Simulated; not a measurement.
```xyz
5
Lattice="10.120 0.000 0.000 0.000 10.120 0.000 0.000 0.000 3.136" Properties=species:S:1:pos:R:3 subject="The perfect Ta wire along [100], 5 atoms a period" method="DFT PBE, plane waves, PAW; relaxation of a wire's period; PAW set soft_1 (and 1 further level or step)" program="unnamed code" settings_of_one_run="cutoff 420 eV, 1×1×25 k-mesh, Fermi-Dirac occupations, smearing width 0.05 eV, PAW set soft 1" cost="2 runs, 28 s in all on 4 threads of Arm Neoverse V1, shared host (the runs of this entry)" notes="Values taken over the cell’s volume include its vacuum. Spin-orbit coupling is left out. Spin-orbit coupling is left out, which matters for the bands of heavy atoms." cell_length_pbe="3.136 Å" ballistic_conductance_by_band_crossings_a_lower_bound_pbe="7 G₀"
Ta    5.060    5.060    0.000
Ta    3.581    3.581    1.568
Ta    3.581    6.539    1.568
Ta    6.539    3.581    1.568
Ta    6.539    6.539    1.568
```

[Logs are printed without paths, hosts, clocks, repeated set-up lines and the standing remarks that a program may print on its own settings, such as how far it seeks lower states.]

[Hosts, paths, dates, database ids (printed as entryN), source tags and the programs' standing remarks are cut or masked in the printed files.]
